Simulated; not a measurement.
# Simulated STM of Mo(110)-(rectangular two-atom cell)-I, longbridge site

Aim: Tersoff-Hamann images and vacuum spectra of Mo(110)-(rectangular two-atom cell)-I, longbridge site.

Program: an electronic-structure code. Level of theory: plane-wave DFT, PBE-D3(BJ), built-in PAW, in the first sound run; inputs show where later runs differ. Results are calculated unless marked as measured.

### Step 1. Starting point

The cell holds 9 atoms: 8 Mo and 1 I. Cell: a = 4.455 Å, b = 3.150 Å, c = 26.221 Å, α = 90.0°, β = 90.0°, γ = 90.0°. Vacuum lies along c.

### Step 2. Relaxation

The structure is relaxed first, because levels and dipoles at a surface follow the positions of the outer atoms.

Input file input.yaml:

```yaml
crystal:
  lattice:
    - [4.4547727215, 0.0, 0.0]
    - [0.0, 3.15, 0.0]
    - [0.0, 0.0, 26.2213855392]
  atoms:
    - { symbol: Mo, position: [0.0, 0.0, 0.3241628856] }
    - { symbol: Mo, position: [0.5, 0.5, 0.3241628856] }
    - { symbol: Mo, position: [0.0, 0.5, 0.4091082962] }
    - { symbol: Mo, position: [0.5, 0.0, 0.4091082962] }
    - { symbol: Mo, position: [0.0, 0.0, 0.4940537067] }
    - { symbol: Mo, position: [0.5, 0.5, 0.4940537067] }
    - { symbol: Mo, position: [0.0, 0.5, 0.5789991173] }
    - { symbol: Mo, position: [0.5, 0.0, 0.5789991173] }
    - { symbol: I, position: [0.0, 0.0, 0.6758371144] }
kpoints:
  mp_grid: { grid: [6, 9, 1] }
hamiltonian:
  xc: pbe
  dispersion: d3bj
scf:
  occupations: { method: fermi_dirac, width: 0.1 }
  convergence: { dr2_threshold: 1.0e-08 }
efield:
  axis: 3
  dipole_correction: true
  ramp_position: 0.97
  ramp_width: 0.06
relax:
  f_tol: 0.015
  max_steps: 90
  constraints: [{ sites: [0, 1, 2, 3] }]
output:
  write_potential: true
  write_density: true
  volumetric_format: npy
```

Started as:

```sh
$ dft run input.yaml --threads 4 --pin off --max-ram 6144MiB --backend cpu --events-out ev --progress --plain --runs-dir out
```

Numbers of over 12 decimals in the logs are rounded to 6 here.

The program printed:

```text
Engine: dft, aarch64-unknown-linux-gnu
Pseudopotentials: kind: paw
Pseudopotential: Mo, paw, valence charge 14, recommended cutoff 420 eV (normal), Mo.paw
Pseudopotential: I, paw, valence charge 17, recommended cutoff 420 eV (normal), I.paw
Functional definition: PBE
  parameter kappa = 0.804
  parameter beta = 0.066725
  exchange = pbe_x(kappa = kappa, mu = beta*pi^2/3)
  correlation = pbe_c(beta = beta)
Crystal: 9 atoms, lattice volume = 367.952 Å³
Basis set: ecut = 420 eV, 7203 PW (Γ), exchange–correlation on 60×48×360 points (8 copies of the dense FFT grid, shifted against one another)
Bands: 78, of which v1, the nominal top of the filled ones, is band 65 counted from 1 (64 counted from 0)
Symmetry: 4 space group operations
Space group: Pmm2 (ITA 25), of the structure as read, at distance tolerance 7.2e-5 Å
k-points: 20 of 54
Non-local potential: Mo, projectors of the file, l = 0: 3, l = 1: 2, l = 2: 2, l = 3: 1
Non-local potential: I, projectors of the file, l = 0: 2, l = 1: 2, l = 2: 2, l = 3: 2
PAW form: soft (Blöchl's): semilocal exchange-correlation on the pseudo side does not see the compensation charge
PAW one-centre angular grid: Mo, 590 points (default); XC on 64 Gauss nodes
PAW one-centre angular grid: I, 590 points (default); XC on 64 Gauss nodes
Initial density: superposition of atomic densities (neutral atoms: chi_scale 0, normalization atom), corrected by the library's trained network
Initial wavefunctions: pseudopotential atomic-orbital guess
Functional: x = pbe(κ = 0.804, μ = 0.219515), c = pbe(β = 0.066725)
SCF iter   1: F=—  HF=-47162.108258 eV  |F-HF|=—  |Δ(HF+E_count)|=         —  Δρ=4.46e-3  dr2=6.98e-1  ethr=1.77e-3  p=0.084 e·Å  D=4.14e-2 V/Å  ΔV_dip=-1.09 eV  dr2_dipole=1.42e-1  V_vac-E_F(+/−)=3.71/4.79 eV  ⟨swp⟩=9.1  Hψ=7416  notcnv=0
efield: sawtooth ramp at fractional position 0.9700 (set: `efield.ramp_position`, or a place that a band, a saddle search or an elastic batch's reference lends), width 0.0600; the density the first Hamiltonian is built on has a dipole p = 0.084 e·Å; the dipole correction subtracts the counter field D = 4.14e-2 V/Å, which shifts the + side's vacuum level by -1.09 eV against the − side's; the planar-averaged density in the ramp window peaks in size at 3.1e-5 e/Å³
preconditioner: auto → LDOS  [metal: Δε(μ)=0.010 eV  Ē_g=4.467 eV  σ=0.100 eV  W_gap=0.02  n_scr=66 (ndim 8)  ℏωp=14.4 eV  f_vac=0.520  D(μ)=8.02/eV (n_scr^D=38)  β→1.0]
SCF iter   2: F=—  HF=-47162.093547 eV  |F-HF|=—  |Δ(HF+E_count)|=   1.47e-2  Δρ=1.74e-3  dr2=3.40e-2  ethr=5.41e-4  p=0.061 e·Å  D=3.00e-2 V/Å  ΔV_dip=-0.79 eV  dr2_dipole=1.76e-3  V_vac-E_F(+/−)=3.91/4.69 eV  ⟨swp⟩=1.4  Hψ=1831  notcnv=0
SCF iter   3: F=—  HF=-47162.091101 eV  |F-HF|=—  |Δ(HF+E_count)|=   2.45e-3  Δρ=4.95e-4  dr2=2.54e-3  ethr=2.64e-5  p=0.063 e·Å  D=3.08e-2 V/Å  ΔV_dip=-0.81 eV  dr2_dipole=2.32e-5  V_vac-E_F(+/−)=3.90/4.70 eV  ⟨swp⟩=2.0  Hψ=2134  notcnv=0
SCF iter   4: F=—  HF=-47162.090972 eV  |F-HF|=—  |Δ(HF+E_count)|=   1.29e-4  Δρ=1.49e-4  dr2=1.93e-4  ethr=1.97e-6  p=0.061 e·Å  D=2.99e-2 V/Å  ΔV_dip=-0.78 eV  dr2_dipole=2.32e-6  V_vac-E_F(+/−)=3.91/4.69 eV  ⟨swp⟩=2.0  Hψ=2218  notcnv=0
SCF iter   5: F=—  HF=-47162.090953 eV  |F-HF|=—  |Δ(HF+E_count)|=   1.92e-5  Δρ=3.76e-5  dr2=1.06e-5  ethr=1.50e-7  p=0.061 e·Å  D=2.98e-2 V/Å  ΔV_dip=-0.78 eV  dr2_dipole=9.69e-10  V_vac-E_F(+/−)=3.91/4.69 eV  ⟨swp⟩=3.0  Hψ=2531  notcnv=0
SCF iter   6: F=—  HF=-47162.091059 eV  |F-HF|=—  |Δ(HF+E_count)|=   1.06e-4  Δρ=1.38e-5  dr2=1.93e-6  ethr=8.25e-9  p=0.060 e·Å  D=2.97e-2 V/Å  ΔV_dip=-0.78 eV  dr2_dipole=1.65e-9  V_vac-E_F(+/−)=3.91/4.69 eV  ⟨swp⟩=3.0  Hψ=2693  notcnv=0
SCF iter   7: F=—  HF=-47162.091060 eV  |F-HF|=—  |Δ(HF+E_count)|=   7.51e-7  Δρ=4.91e-6  dr2=2.22e-7  ethr=1.49e-9  p=0.060 e·Å  D=2.96e-2 V/Å  ΔV_dip=-0.78 eV  dr2_dipole=1.97e-12  V_vac-E_F(+/−)=3.91/4.69 eV  ⟨swp⟩=2.0  Hψ=2185  notcnv=0
SCF iter   8: F=—  HF=-47162.091060 eV  |F-HF|=—  |Δ(HF+E_count)|=   1.39e-7  Δρ=1.70e-6  dr2=2.78e-8  ethr=1.72e-10  p=0.060 e·Å  D=2.96e-2 V/Å  ΔV_dip=-0.78 eV  dr2_dipole=2.74e-10  V_vac-E_F(+/−)=3.91/4.69 eV  ⟨swp⟩=3.1  Hψ=3041  notcnv=0
SCF iter   9: F=-47162.091060 eV  HF=-47162.091060 eV  |F-HF|=3.77e-9  |Δ(HF+E_count)|=   1.70e-8  Δρ=6.96e-7  dr2=4.98e-9  ethr=7.75e-12  p=0.060 e·Å  D=2.96e-2 V/Å  ΔV_dip=-0.78 eV  dr2_dipole=9.65e-11  V_vac-E_F(+/−)=3.91/4.69 eV  ⟨swp⟩=10.2  Hψ=11334  notcnv=0
SCF 1 converged in 9 iterations: F = -47162.091060 eV  dr2 = 4.98e-9
  greatest PAW one-centre occupation: 0.999 electrons in one spin orbital (limit 2), on the I atom at site 8 (counted from 0), in its partial waves of l = 2
relax step   1: F+E_penalty+E_count = -47162.09105976 eV  Δ(F+E_penalty+E_count) = +0.000e0 eV  max|allowed force component| = 9.030e-1 eV/Å  Δτ_max = 0.0000 Å  (9 SCF iters, accepted)
Initial density: handed on by an earlier stage of this run
Initial wavefunctions: those handed on with the density
iter 1 solved again at ethr=3.08e-4 eV; its pass at ethr=3.10e-3 eV (dr2=3.97e-1 eV) is discarded
SCF iter   1: F=—  HF=-47162.276600 eV  |F-HF|=—  |Δ(HF+E_count)|=         —  Δρ=6.14e-3  dr2=3.99e-1  ethr=3.08e-4  p=0.060 e·Å  D=2.96e-2 V/Å  ΔV_dip=-0.78 eV  dr2_dipole=2.72e-2  V_vac-E_F(+/−)=3.91/4.69 eV  ⟨swp⟩=1.9  Hψ=5642  notcnv=0
efield: sawtooth ramp at fractional position 0.9700 (set: `efield.ramp_position`, or a place that a band, a saddle search or an elastic batch's reference lends), width 0.0600; the density the first Hamiltonian is built on has a dipole p = 0.060 e·Å; the dipole correction subtracts the counter field D = 2.96e-2 V/Å, which shifts the + side's vacuum level by -0.78 eV against the − side's; the planar-averaged density in the ramp window peaks in size at 8.7e-6 e/Å³
preconditioner: auto → LDOS  [metal: Δε(μ)=0.037 eV  Ē_g=4.522 eV  σ=0.100 eV  W_gap=0.09  n_scr=66 (ndim 8)  ℏωp=14.4 eV  f_vac=0.527  D(μ)=7.89/eV (n_scr^D=38)  β→1.0]
SCF iter   2: F=—  HF=-47162.250122 eV  |F-HF|=—  |Δ(HF+E_count)|=   2.65e-2  Δρ=2.27e-3  dr2=3.93e-2  ethr=3.08e-4  p=0.077 e·Å  D=3.81e-2 V/Å  ΔV_dip=-1.00 eV  dr2_dipole=5.60e-4  V_vac-E_F(+/−)=3.68/4.68 eV  ⟨swp⟩=2.5  Hψ=2371  notcnv=0
SCF iter   3: F=—  HF=-47162.246123 eV  |F-HF|=—  |Δ(HF+E_count)|=   4.00e-3  Δρ=1.13e-3  dr2=1.31e-2  ethr=3.05e-5  p=0.075 e·Å  D=3.71e-2 V/Å  ΔV_dip=-0.97 eV  dr2_dipole=7.91e-6  V_vac-E_F(+/−)=3.71/4.69 eV  ⟨swp⟩=2.6  Hψ=3059  notcnv=0
[...]
SCF iter   7: F=—  HF=-47162.303550 eV  |F-HF|=—  |Δ(HF+E_count)|=   3.64e-5  Δρ=6.81e-6  dr2=4.99e-7  ethr=5.98e-9  p=0.099 e·Å  D=4.89e-2 V/Å  ΔV_dip=-1.28 eV  dr2_dipole=9.25e-10  V_vac-E_F(+/−)=3.42/4.70 eV  ⟨swp⟩=2.0  Hψ=2696  notcnv=0
SCF iter   8: F=—  HF=-47162.303550 eV  |F-HF|=—  |Δ(HF+E_count)|=   1.03e-7  Δρ=1.66e-6  dr2=2.75e-8  ethr=3.86e-10  p=0.099 e·Å  D=4.89e-2 V/Å  ΔV_dip=-1.28 eV  dr2_dipole=2.68e-10  V_vac-E_F(+/−)=3.42/4.70 eV  ⟨swp⟩=2.8  Hψ=2860  notcnv=0
SCF iter   9: F=-47162.303551 eV  HF=-47162.303551 eV  |F-HF|=4.66e-9  |Δ(HF+E_count)|=   2.46e-8  Δρ=5.06e-7  dr2=1.92e-9  ethr=7.75e-12  p=0.099 e·Å  D=4.89e-2 V/Å  ΔV_dip=-1.28 eV  dr2_dipole=1.09e-10  V_vac-E_F(+/−)=3.42/4.70 eV  ⟨swp⟩=10.2  Hψ=11455  notcnv=0
SCF 3 converged in 9 iterations: F = -47162.303551 eV  dr2 = 1.92e-9
relax step   3: F+E_penalty+E_count = -47162.30355051 eV  Δ(F+E_penalty+E_count) = -5.996e-2 eV  max|allowed force component| = 2.820e-1 eV/Å  Δτ_max = 0.1949 Å  (9 SCF iters, accepted)
[...]
relax step   4: F+E_penalty+E_count = -47162.30891894 eV  Δ(F+E_penalty+E_count) = -5.368e-3 eV  max|allowed force component| = 2.089e-1 eV/Å  Δτ_max = 0.0243 Å  (8 SCF iters, accepted)
[...]
relax step   5: F+E_penalty+E_count = -47162.31079934 eV  Δ(F+E_penalty+E_count) = -1.880e-3 eV  max|allowed force component| = 2.954e-2 eV/Å  Δτ_max = 0.0126 Å  (7 SCF iters, accepted)
SCF iter   1: F=—  HF=-47162.310793 eV  |F-HF|=—  |Δ(HF+E_count)|=         —  Δρ=1.71e-4  dr2=9.85e-5  ethr=1.49e-6  p=0.098 e·Å  D=4.84e-2 V/Å  ΔV_dip=-1.27 eV  dr2_dipole=2.63e-6  V_vac-E_F(+/−)=3.43/4.70 eV  ⟨swp⟩=2.0  Hψ=2494  notcnv=0
efield: sawtooth ramp at fractional position 0.9700 (set: `efield.ramp_position`, or a place that a band, a saddle search or an elastic batch's reference lends), width 0.0600; the density the first Hamiltonian is built on has a dipole p = 0.098 e·Å; the dipole correction subtracts the counter field D = 4.84e-2 V/Å, which shifts the + side's vacuum level by -1.27 eV against the − side's; the planar-averaged density in the ramp window peaks in size at 5.0e-6 e/Å³
preconditioner: auto → LDOS  [metal: Δε(μ)=0.005 eV  Ē_g=4.622 eV  σ=0.100 eV  W_gap=0.01  n_scr=66 (ndim 8)  ℏωp=14.4 eV  f_vac=0.533  D(μ)=8.00/eV (n_scr^D=38)  β→1.0]
SCF iter   2: F=—  HF=-47162.310905 eV  |F-HF|=—  |Δ(HF+E_count)|=   1.12e-4  Δρ=5.81e-5  dr2=2.29e-5  ethr=7.63e-8  p=0.098 e·Å  D=4.84e-2 V/Å  ΔV_dip=-1.27 eV  dr2_dipole=1.56e-7  V_vac-E_F(+/−)=3.43/4.70 eV  ⟨swp⟩=2.0  Hψ=2364  notcnv=0
SCF iter   3: F=—  HF=-47162.310904 eV  |F-HF|=—  |Δ(HF+E_count)|=   9.14e-7  Δρ=2.81e-5  dr2=6.03e-6  ethr=1.77e-8  p=0.099 e·Å  D=4.84e-2 V/Å  ΔV_dip=-1.27 eV  dr2_dipole=3.86e-8  V_vac-E_F(+/−)=3.43/4.70 eV  ⟨swp⟩=2.9  Hψ=2938  notcnv=0
SCF iter   4: F=—  HF=-47162.310875 eV  |F-HF|=—  |Δ(HF+E_count)|=   2.97e-5  Δρ=7.26e-6  dr2=2.87e-7  ethr=4.67e-9  p=0.098 e·Å  D=4.84e-2 V/Å  ΔV_dip=-1.27 eV  dr2_dipole=1.14e-10  V_vac-E_F(+/−)=3.43/4.70 eV  ⟨swp⟩=2.2  Hψ=2011  notcnv=0
SCF iter   5: F=—  HF=-47162.310875 eV  |F-HF|=—  |Δ(HF+E_count)|=   1.11e-8  Δρ=1.31e-6  dr2=1.03e-8  ethr=2.22e-10  p=0.099 e·Å  D=4.84e-2 V/Å  ΔV_dip=-1.27 eV  dr2_dipole=9.09e-11  V_vac-E_F(+/−)=3.43/4.70 eV  ⟨swp⟩=2.3  Hψ=2801  notcnv=0
SCF iter   6: F=-47162.310875 eV  HF=-47162.310875 eV  |F-HF|=1.59e-9  |Δ(HF+E_count)|=   1.35e-8  Δρ=3.81e-7  dr2=7.68e-10  ethr=7.75e-12  p=0.099 e·Å  D=4.84e-2 V/Å  ΔV_dip=-1.27 eV  dr2_dipole=1.16e-11  V_vac-E_F(+/−)=3.43/4.70 eV  ⟨swp⟩=9.6  Hψ=10813  notcnv=0
SCF 6 converged in 6 iterations: F = -47162.310875 eV  dr2 = 7.68e-10
relax step   6: F+E_penalty+E_count = -47162.31087471 eV  Δ(F+E_penalty+E_count) = -7.537e-5 eV  max|allowed force component| = 3.784e-3 eV/Å  Δτ_max = 0.0025 Å  (6 SCF iters, accepted)
NSCF: frozen V_eff on 20 k-points
the band table was solved once a step of the walk had ended and its energy, with any forces and stress, was formed, with the checks that follow a solve (6574 applications of the Hamiltonian). They found nothing against the state; the energy, forces and stress were not computed again (output.eigenvalues in the input reference)
WARN: The output density's exchange-correlation potential varies sharply where the density is thin. Do not read a vacuum level from v_tot or v_xc, or from such a field of the output density. On a cell that repeats whose density bears no net charge and no dipole along the vacuum's axis use v_es (v_loc + v_h of the components); under efield.dipole_correction with no amplitude use v_es + v_field, which holds any externa [...]
SCF converged after 6 iterations
Free energy (F): -47162.310875 eV
Harris-Foulkes:  -47162.310875 eV  (|F-HF|=1.59e-9)
Internal energy: -47162.051267 eV  (E = F + TS)
E sigma→0 (E₀):  -47162.181071 eV
Entropy (-TS):   -0.259608 eV (-28.845 meV/atom)
Fermi energy:    5.842956 eV
Dipole field:    D = 0.048438 V/Å  (p = 0.098496 e·Å, saw-weighted, corrected)
Work function:   Φ+ = 3.4301 eV   Φ− = 4.7002 eV
Levels:          The Fermi level and band energies are counted from a zero that moves with the ramp; work functions are not
--- Per-component energies (eV) ---
  E_band       = -2561.141055
  E_kinetic    = 3715.230204
  E_local      = -180511.525396  (includes V_loc(G=0)·N_el)
  E_nonlocal   = 1055.046865
  E_hartree    = 88350.924260
  E_xc         = -1593.074754
  E_vxc        = -1956.710341  (∫ρ·V_xc dr)
  E_paw        = -30426.896851  (= ΣΔE_a)
  E_vpaw       = -1568.581503  (= ΣTr[D̂ρ^β])
  E_aug_tail   = 0.000329  (compensation charges beyond the density's cutoff)
  E_efield     = 0.002385  (sawtooth field / dipole correction)
  E_vefield    = 3.548640  (∫n·V_field dr)
  E_ewald      = 72253.123685
  E_disp       = -4.881993  (pairwise vdW)
  E_smearing   = -0.259608  (= −TS)
  E_closure    = -0.000000  (closes the sum)
  Σ components = -47162.310875   (vs F -47162.310875, Δ=0.00e0)
--- Forces (eV/Å), atoms counted from 1 ---
  atom   1  Mo     0.00000000     0.00000000     0.55494153
  atom   2  Mo     0.00000000     0.00000000     0.77109953
  atom   3  Mo     0.00000000    -0.00000000    -0.42453362
  atom   4  Mo     0.00000000    -0.00000000    -0.90175619
  atom   5  Mo     0.00000000     0.00000000     0.00165049
  atom   6  Mo     0.00000000    -0.00000000    -0.00246293
  atom   7  Mo     0.00000000    -0.00000000    -0.00296260
  atom   8  Mo     0.00000000     0.00000000     0.00378400
  atom   9  I      0.00000000     0.00000000     0.00024837
  max |Σ_I F_I| component: 8.58e-6 eV/Å
--- Band table (eV; the first three rows and the last of 20) ---
  k-point 0: bands = [... 61 lower, 5.3292, 5.8864, 6.2149, 6.4671, 6.5250, 6.8591, 6.9179, 6.9856, ... 9 higher]
  k-point 1: bands = [... 61 lower, 5.0928, 5.9201, 6.0473, 6.4502, 6.5003, 6.5421, 7.0353, 7.1090, ... 9 higher]
  k-point 2: bands = [... 61 lower, 4.8832, 5.1495, 5.8079, 6.0989, 6.3228, 6.3768, 6.6626, 6.7481, ... 9 higher]
  k-point 19: bands = [... 61 lower, 6.2139, 6.6369, 6.8654, 6.9575, 7.1076, 7.1084, 7.2158, 7.2704, ... 9 higher]
--- Relaxed structure (6 steps of the walk, 6 accepted, 0 SCFs on fresh bases) ---
  F+E_penalty+E_count = -47162.31087471 eV   max|allowed force component| = 3.784e-3 eV/Å
  atoms:
    - { symbol: Mo, position: [0.0, 0.0, 0.3241628856] }
    - { symbol: Mo, position: [0.5, 0.500000, 0.3241628856] }
    - { symbol: Mo, position: [0.0, 0.500000, 0.4091082962] }
    - { symbol: Mo, position: [0.5, 0.0, 0.4091082962] }
    - { symbol: Mo, position: [0.0, -1.1132251592368503e-18, 0.491645] }
    - { symbol: Mo, position: [0.5, 0.500000, 0.495183] }
    - { symbol: Mo, position: [0.0, 0.500000, 0.573319] }
    - { symbol: Mo, position: [0.5, -5.599648425503706e-19, 0.577787] }
    - { symbol: I, position: [0.0, -6.580566391396807e-18, 0.661596] }
```

Wall time 93 s (4 threads of Arm Neoverse V1, shared host); peak memory 1.1 GiB.

Relaxation path:

```tsv
step	energy less that of the first step (eV)	largest force component (eV/Å)
1	0.0000	0.9030
2	-0.1525	0.5676
3	-0.2125	0.2820
4	-0.2179	0.2089
5	-0.2197	0.0295
6	-0.2198	0.0038
```

The run keeps the 4 symmetry operations that it works with, so distortions that break them were not tested.

The atoms that moved most (Å):

```tsv
atom	dx	dy	dz	length
I9	0.000	0.000	-0.373	0.373
Mo7	0.000	0.000	-0.149	0.149
Mo5	0.000	0.000	-0.063	0.063
Mo8	0.000	0.000	-0.032	0.032
Mo6	0.000	0.000	0.030	0.030
```

Numbers from this step:

```yaml
energy_at_zero_smearing: -47162.1811 eV
work_function_upper_face: 3.430 eV
work_function_lower_face: 4.700 eV
dipole_along_the_normal: 0.09850 e·Å
step_between_the_vacuum_levels: -1.270 eV
```

The relaxation took 6 steps and lowered the energy by 0.22 eV; the largest force on the free atoms ends at 0.0038 eV/Å.

The work function of the upper face is 3.43 eV.

[end of part 1 of 3]

[Logs are printed without paths, hosts, clocks, repeated set-up lines and the standing remarks that a program may print on its own settings, such as how far it seeks lower states.]

[Hosts, paths, dates, database ids (printed as entryN), source tags and the programs' standing remarks are cut or masked in the printed files.]
